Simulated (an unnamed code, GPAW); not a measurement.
# STM contrast on 1T-VBrI bilayer, AA, part 2 of 3

Wanted: filled- and empty-state images of 1T-VBrI bilayer, AA, with its work function.

GPAW 26.7.0 and the unnamed code; unnamed-code plane waves; layer without images along its normal, relaxation of atoms and in-plane cell, with D3(BJ) dispersion (the session's first sound run).

So far, upper work function (eV): step 3 (the slab's potential) 4.21.

## (4) A second plane-wave code (continued)

E_range_-2_0. Table of planar mean of the window's density by height over the top atom:

| height over the top atom (Å) | planar mean of the window's density (e/Å³) |
| --- | --- |
| 1.50 | 9.9e-4 |
| 1.70 | 6.0e-4 |
| 1.90 | 3.7e-4 |
| 2.10 | 2.3e-4 |
| 2.30 | 1.4e-4 |
| 2.50 | 8.5e-5 |
| 2.70 | 5.2e-5 |
| 2.90 | 3.2e-5 |
| 3.10 | 2.0e-5 |
| 3.30 | 1.2e-5 |
| 3.50 | 7.4e-6 |
| 3.70 | 4.6e-6 |
| 3.90 | 2.8e-6 |
| 4.10 | 1.7e-6 |
| 4.30 | 1.1e-6 |
| 4.50 | 6.5e-7 |
| 4.70 | 4.0e-7 |
| 4.90 | 2.5e-7 |
| 5.10 | 1.5e-7 |
| 5.30 | 9.3e-8 |
| 5.50 | 5.7e-8 |
| 5.70 | 3.5e-8 |
| 5.90 | 2.2e-8 |
| 6.10 | 1.3e-8 |
| 6.30 | 8.3e-9 |
| 6.50 | 5.1e-9 |
| 6.70 | 3.2e-9 |
| 6.90 | 2.0e-9 |
| 7.10 | 1.2e-9 |
| 7.30 | 7.5e-10 |
| 7.50 | 4.7e-10 |
| 7.70 | 2.9e-10 |
| 7.90 | 1.8e-10 |

Density over a1 and a2. Constant height 3.5 Å over the top atom, window e_range_-2_0.

Ten even steps from '_' (0.45 × 1e-5 e/Å³) to '@' (1.33 × 1e-5 e/Å³):
```
________....::::--======++++++======--::::....________
______....::----====++++****++++====----::....________
____....::----==++**************++==----::....________
__....::----==++**############**++==----::....________
....::----==++**####%%%%%%####**++==----::....________
..::----==++**##%%%%@@@@%%%%##**++==----::....______..
::::--==++**##%%@@@@@@@@@@%%##**++==--::::....____....
::--==++**##%%@@@@@@@@@@@@%%##**++==--::..............
--====**####%%@@@@@@@@@@%%####**====--::............::
--==++**##%%@@@@@@@@@@@@%%##**++==--::::..........::::
--==++**##%%@@@@@@@@@@%%##**++==----::............::--
==++****##%%%%@@@@%%%%##****++==--::::..........::::--
==++****####%%%%%%####****++==--::::............::::--
==++++**############**++++==--::::..............::::--
====++**************++====--::::................::::--
--====++++++++++++====----::::..................::::--
--==================----::::....................::::--
--------------------::::::..........__..........::::::
::::----------::::::::............................::::
::::::::::::::::......................................
......................................................
......................................................
________________................................______
________________........::::::::::::::........________
______________......::::::::::::::::::::......________
____________......::::--------------::::......________
__________....::::------========------::::....________
```
Columns: a1 from 0 to 0.963; rows upwards: a2 from 0 to 0.963.

Tip height over the top atom over a1 and a2. Constant current at the density 7.443e-06 e/Å^3, window e_range_-2_0.

Values in Å, 12 rows by 16 columns, each cell a mean:
```
3.28 3.32 3.38 3.45 3.51 3.55 3.58 3.60 3.59 3.57 3.53 3.49 3.42 3.36 3.30 3.28
3.35 3.41 3.47 3.54 3.59 3.63 3.65 3.65 3.64 3.60 3.55 3.50 3.43 3.36 3.32 3.31
3.42 3.49 3.56 3.61 3.66 3.68 3.69 3.68 3.66 3.61 3.55 3.49 3.42 3.36 3.34 3.36
3.49 3.56 3.61 3.66 3.69 3.71 3.70 3.68 3.65 3.60 3.53 3.47 3.40 3.37 3.38 3.42
3.54 3.60 3.64 3.68 3.70 3.70 3.69 3.66 3.61 3.55 3.49 3.43 3.39 3.38 3.41 3.47
3.56 3.61 3.64 3.67 3.67 3.67 3.64 3.60 3.55 3.50 3.44 3.39 3.37 3.39 3.44 3.49
3.55 3.59 3.61 3.62 3.62 3.60 3.57 3.53 3.48 3.43 3.39 3.36 3.37 3.40 3.45 3.50
3.51 3.54 3.55 3.55 3.54 3.52 3.49 3.45 3.41 3.38 3.36 3.35 3.37 3.40 3.44 3.47
3.45 3.46 3.46 3.46 3.45 3.43 3.41 3.39 3.37 3.36 3.36 3.36 3.37 3.39 3.41 3.43
3.37 3.37 3.37 3.37 3.37 3.38 3.38 3.39 3.39 3.39 3.39 3.39 3.38 3.37 3.37 3.37
3.30 3.30 3.31 3.33 3.36 3.39 3.42 3.44 3.45 3.45 3.44 3.42 3.40 3.36 3.34 3.32
3.27 3.28 3.31 3.36 3.41 3.46 3.49 3.52 3.52 3.52 3.49 3.46 3.41 3.36 3.31 3.28
```
Columns: a1 from 0 to 0.963; rows upwards: a2 from 0 to 0.963.

E_range_-1_0. Planar mean of the window's density against height over the top atom:

| height over the top atom (Å) | planar mean of the window's density (e/Å³) |
| --- | --- |
| 1.50 | 6.6e-4 |
| 1.70 | 4.1e-4 |
| 1.90 | 2.6e-4 |
| 2.10 | 1.6e-4 |
| 2.30 | 1.0e-4 |
| 2.50 | 6.3e-5 |
| 2.70 | 3.9e-5 |
| 2.90 | 2.5e-5 |
| 3.10 | 1.5e-5 |
| 3.30 | 9.6e-6 |
| 3.50 | 6.0e-6 |
| 3.70 | 3.7e-6 |
| 3.90 | 2.3e-6 |
| 4.10 | 1.4e-6 |
| 4.30 | 8.8e-7 |
| 4.50 | 5.5e-7 |
| 4.70 | 3.4e-7 |
| 4.90 | 2.1e-7 |
| 5.10 | 1.3e-7 |
| 5.30 | 8.1e-8 |
| 5.50 | 5.0e-8 |
| 5.70 | 3.1e-8 |
| 5.90 | 1.9e-8 |
| 6.10 | 1.2e-8 |
| 6.30 | 7.4e-9 |
| 6.50 | 4.6e-9 |
| 6.70 | 2.9e-9 |
| 6.90 | 1.8e-9 |
| 7.10 | 1.1e-9 |
| 7.30 | 6.9e-10 |
| 7.50 | 4.3e-10 |
| 7.70 | 2.7e-10 |
| 7.90 | 1.7e-10 |

Density over a1 and a2. Constant height 3.5 Å over the top atom, window e_range_-1_0.

Ten even steps from '_' (0.39 × 1e-5 e/Å³) to '@' (1.03 × 1e-5 e/Å³):
```
________....::::--======++++++======--::::....________
______....::----====++++****++++====----::....________
____....::----==++**************++==----::....________
__....::--====++**############**++====--::....________
....::--====++**##%%%%%%%%%%##**++====--::....________
..::----==++**##%%%%@@@@%%%%##**++==----::....______..
::::--==++**##%%@@@@@@@@@@%%##**++==--::::....____....
::--==++**##%%@@@@@@@@@@@@%%##**++==--::..............
--====**##%%%%@@@@@@@@@@%%%%##**====--::............::
--==++**##%%@@@@@@@@@@@@%%##**++==--::::..........::::
--==++**##%%@@@@@@@@@@%%##**++==----::............::--
==++****##%%%%@@@@%%%%##****++==--::..............::--
==++****##%%%%%%%%%%##****++==--::::............::::--
==++++**############**++++==--::::..............::::--
====++**************++====--::::......____......::::--
--====++++++++++++====----::::......______......::::--
--==================----::::......________......::::--
--------====--------::::........__________........::::
::::----------::::::::........____________........::::
::::::::::::::::..............__________..............
......................................................
......................................................
________________................................______
________________..........::::::::::..........________
______________......::::::::::::::::::::......________
____________......::::--------------::::......________
__________....::::------========------::::....________
```
Columns: a1 from 0 to 0.963; rows upwards: a2 from 0 to 0.963.

Tip height over the top atom over a1 and a2. Constant current at the density 5.964e-06 e/Å^3, window e_range_-1_0.

Values in Å, 12 rows by 16 columns, each cell a mean:
```
3.31 3.34 3.40 3.46 3.51 3.55 3.58 3.59 3.59 3.57 3.53 3.49 3.43 3.37 3.33 3.30
3.36 3.42 3.48 3.54 3.59 3.62 3.64 3.64 3.63 3.60 3.55 3.50 3.44 3.37 3.34 3.33
3.43 3.49 3.55 3.61 3.65 3.67 3.68 3.67 3.65 3.61 3.55 3.49 3.43 3.38 3.36 3.38
3.49 3.55 3.61 3.66 3.68 3.70 3.69 3.67 3.64 3.59 3.53 3.47 3.41 3.38 3.39 3.43
3.54 3.59 3.64 3.67 3.69 3.69 3.68 3.65 3.61 3.55 3.49 3.43 3.39 3.39 3.42 3.47
3.55 3.60 3.64 3.66 3.67 3.66 3.64 3.60 3.55 3.49 3.44 3.40 3.38 3.40 3.44 3.49
3.55 3.58 3.61 3.62 3.62 3.60 3.57 3.53 3.48 3.43 3.39 3.37 3.37 3.40 3.45 3.50
3.51 3.54 3.55 3.55 3.54 3.52 3.49 3.45 3.41 3.38 3.36 3.35 3.37 3.40 3.44 3.48
3.45 3.47 3.47 3.47 3.45 3.44 3.41 3.39 3.37 3.36 3.36 3.36 3.37 3.39 3.41 3.44
3.39 3.39 3.39 3.39 3.39 3.39 3.39 3.39 3.39 3.39 3.39 3.39 3.39 3.38 3.38 3.38
3.32 3.32 3.33 3.35 3.37 3.40 3.42 3.44 3.45 3.45 3.44 3.43 3.40 3.38 3.35 3.33
3.29 3.30 3.33 3.38 3.42 3.46 3.50 3.51 3.52 3.51 3.49 3.46 3.42 3.37 3.33 3.30
```
Columns: a1 from 0 to 0.963; rows upwards: a2 from 0 to 0.963.

E_range_0_1.5. The planar mean of the window's density by height over the top atom:

| height over the top atom (Å) | planar mean of the window's density (e/Å³) |
| --- | --- |
| 1.50 | 0.00191 |
| 1.70 | 0.00127 |
| 1.90 | 8.5e-4 |
| 2.10 | 5.6e-4 |
| 2.30 | 3.8e-4 |
| 2.50 | 2.5e-4 |
| 2.70 | 1.7e-4 |
| 2.90 | 1.1e-4 |
| 3.10 | 7.4e-5 |
| 3.30 | 4.9e-5 |
| 3.50 | 3.2e-5 |
| 3.70 | 2.1e-5 |
| 3.90 | 1.4e-5 |
| 4.10 | 9.2e-6 |
| 4.30 | 6.0e-6 |
| 4.50 | 4.0e-6 |
| 4.70 | 2.6e-6 |
| 4.90 | 1.7e-6 |
| 5.10 | 1.1e-6 |
| 5.30 | 7.4e-7 |
| 5.50 | 4.9e-7 |
| 5.70 | 3.2e-7 |
| 5.90 | 2.1e-7 |
| 6.10 | 1.4e-7 |
| 6.30 | 9.2e-8 |
| 6.50 | 6.1e-8 |
| 6.70 | 4.0e-8 |
| 6.90 | 2.7e-8 |
| 7.10 | 1.8e-8 |
| 7.30 | 1.2e-8 |
| 7.50 | 7.7e-9 |
| 7.70 | 5.1e-9 |
| 7.90 | 3.4e-9 |

Density over a1 and a2. Constant height 3.5 Å over the top atom, window e_range_0_1.5.

Values in units of 1e-5 e/Å³, 12 rows by 16 columns, each cell a mean:
```
2.8 2.9 3.0 3.1 3.3 3.4 3.5 3.5 3.5 3.4 3.3 3.2 3.1 3.0 2.9 2.8
2.9 3.0 3.2 3.4 3.5 3.6 3.7 3.7 3.6 3.5 3.4 3.2 3.1 3.0 2.9 2.9
3.1 3.2 3.4 3.6 3.7 3.8 3.9 3.8 3.7 3.6 3.4 3.2 3.1 3.0 2.9 3.0
3.2 3.4 3.6 3.7 3.9 3.9 3.9 3.8 3.7 3.5 3.3 3.2 3.0 3.0 3.0 3.1
3.3 3.5 3.7 3.8 3.9 3.9 3.8 3.7 3.6 3.4 3.2 3.1 3.0 3.0 3.1 3.2
3.4 3.5 3.7 3.8 3.8 3.8 3.7 3.5 3.4 3.2 3.1 3.0 3.0 3.0 3.1 3.2
3.4 3.5 3.6 3.6 3.6 3.5 3.4 3.3 3.2 3.1 3.0 2.9 2.9 3.0 3.1 3.2
3.3 3.3 3.4 3.4 3.4 3.3 3.2 3.1 3.0 3.0 2.9 2.9 2.9 3.0 3.1 3.2
3.1 3.2 3.2 3.2 3.1 3.1 3.0 3.0 3.0 2.9 2.9 2.9 3.0 3.0 3.0 3.1
3.0 3.0 3.0 3.0 3.0 3.0 3.0 3.0 3.0 3.0 3.0 3.0 3.0 3.0 3.0 3.0
2.9 2.9 2.9 2.9 3.0 3.0 3.1 3.1 3.1 3.1 3.1 3.1 3.0 3.0 2.9 2.9
2.8 2.8 2.9 3.0 3.1 3.1 3.2 3.3 3.3 3.3 3.2 3.1 3.1 3.0 2.9 2.8
```
Columns: a1 from 0 to 0.963; rows upwards: a2 from 0 to 0.963.

Tip height over the top atom over a1 and a2. Constant current at the density 3.220e-05 e/Å^3, window e_range_0_1.5.

Values in Å, 12 rows by 16 columns, each cell a mean:
```
3.44 3.45 3.47 3.49 3.51 3.52 3.53 3.54 3.54 3.53 3.52 3.50 3.48 3.46 3.44 3.44
3.45 3.47 3.49 3.52 3.54 3.55 3.56 3.56 3.56 3.54 3.52 3.50 3.48 3.46 3.45 3.44
3.48 3.50 3.52 3.55 3.57 3.58 3.58 3.58 3.57 3.55 3.52 3.50 3.48 3.46 3.45 3.46
3.50 3.52 3.55 3.57 3.58 3.59 3.59 3.58 3.56 3.54 3.51 3.49 3.47 3.46 3.46 3.48
3.52 3.54 3.56 3.58 3.59 3.59 3.58 3.57 3.55 3.52 3.50 3.48 3.46 3.46 3.47 3.49
3.52 3.54 3.56 3.57 3.57 3.57 3.56 3.54 3.52 3.50 3.48 3.47 3.46 3.47 3.48 3.50
3.52 3.54 3.55 3.55 3.55 3.54 3.53 3.51 3.50 3.48 3.46 3.45 3.46 3.47 3.48 3.50
3.51 3.52 3.52 3.52 3.52 3.51 3.50 3.48 3.47 3.46 3.45 3.45 3.46 3.47 3.48 3.49
3.49 3.49 3.49 3.49 3.49 3.48 3.47 3.46 3.46 3.45 3.45 3.45 3.46 3.46 3.47 3.48
3.46 3.46 3.46 3.46 3.46 3.46 3.46 3.46 3.46 3.46 3.46 3.46 3.46 3.46 3.46 3.46
3.44 3.44 3.45 3.45 3.46 3.47 3.47 3.48 3.48 3.48 3.48 3.48 3.47 3.46 3.45 3.45
3.43 3.44 3.45 3.46 3.47 3.49 3.50 3.51 3.51 3.51 3.50 3.49 3.47 3.46 3.45 3.44
```
Columns: a1 from 0 to 0.963; rows upwards: a2 from 0 to 0.963.

Force by atom:

| atom | x (eV/Å) | y (eV/Å) | z (eV/Å) | size |
| --- | --- | --- | --- | --- |
| I1 | 0.000 | 0.000 | -0.101 | 0.101 |
| V2 | 0.000 | 0.000 | -0.047 | 0.047 |
| Br3 | 0.000 | 0.000 | -0.015 | 0.015 |
| I4 | 0.000 | 0.000 | 0.032 | 0.032 |
| V5 | 0.000 | 0.000 | 0.047 | 0.047 |
| Br6 | 0.000 | 0.000 | 0.083 | 0.083 |

Spin density in the ca plane at fractional y = 0.000, with atoms of V within 0.2 Å of it.

Values in e/Å³, 6 rows by 16 columns, each cell a mean:
```
 0.0  0.0  0.0  0.0  0.0  0.0  0.0  0.0  0.7  0.8  0.0  0.0  0.0  0.0 -0.4 -1.1
 0.0  0.0  0.0  0.0  0.0  0.0  0.0  0.0  0.1  0.1  0.0  0.0  0.0  0.0 -0.1 -0.1
 0.0  0.0  0.0  0.0  0.0  0.0  0.0  0.0  0.0  0.0  0.0  0.0  0.0  0.0  0.0  0.0
 0.0  0.0  0.0  0.0  0.0  0.0  0.0  0.0  0.0  0.0  0.0  0.0  0.0  0.0  0.0  0.0
 0.0  0.0  0.0  0.0  0.0  0.0  0.0  0.0  0.2  0.2  0.0  0.0  0.0  0.0 -0.1 -0.2
 0.0  0.0  0.0  0.0  0.0  0.0  0.0  0.0  1.1  1.2  0.1  0.0  0.0  0.0 -0.6 -1.6
```
Columns run along c (16.0 Å, from fractional 0.05 to 0.42 of the cell), rows up along a (3.9 Å). Atoms in or near the plane, at fractional coordinates: V at (0.25, 0.00), V at (0.40, 0.00).

Band density in the ca plane at fractional y = 0.000, with atoms of V within 0.2 Å of it.

Values in Å⁻³, 6 rows by 16 columns, each cell a mean:
```
0.0 0.0 0.0 0.0 0.0 0.0 0.1 1.1 0.2 0.0 0.0 0.0 0.1 0.9 0.5 0.0
0.0 0.0 0.0 0.0 0.0 0.0 0.0 0.1 0.0 0.0 0.0 0.0 0.0 0.1 0.1 0.0
0.0 0.0 0.0 0.0 0.0 0.0 0.0 0.0 0.0 0.0 0.0 0.0 0.0 0.0 0.0 0.0
0.0 0.0 0.0 0.0 0.0 0.0 0.0 0.0 0.0 0.0 0.0 0.0 0.0 0.0 0.0 0.0
0.0 0.0 0.0 0.0 0.0 0.0 0.0 0.2 0.0 0.0 0.0 0.0 0.0 0.2 0.1 0.0
0.0 0.0 0.0 0.0 0.0 0.0 0.2 1.6 0.3 0.0 0.0 0.0 0.1 1.4 0.7 0.0
```
Columns run along c (16.0 Å, from fractional 0.08 to 0.45 of the cell), rows up along a (3.9 Å). Atoms in or near the plane, at fractional coordinates: V at (0.25, 0.00), V at (0.40, 0.00).

Wall times in the study that this comes from, which may hold more runs than are used here (VIBr, 6 atoms), on shared hosts:

| program | run | level | k-mesh | cutoff | basis | hardware | wall time |
| --- | --- | --- | --- | --- | --- | --- | --- |
| unnamed code | cell relaxation | PBE+D3(BJ), spin-polarised | 9×9×1 | 420 eV | – | 4 threads of Intel Xeon Platinum 8488C (Sapphire Rapids) | 68 s |
| unnamed code | SCF | PBE, spin-polarised | 9×9×1 | 420 eV | – | 4 threads of Intel Xeon Platinum 8488C (Sapphire Rapids) | 25 s |

[end of part 2 of 3]

[Logs are printed without paths, hosts, clocks, repeated set-up lines and the standing remarks that a program may print on its own settings, such as how far it seeks lower states.]

[Hosts, paths, dates, database ids (printed as entryN), source tags and the programs' standing remarks are cut or masked in the printed files.]
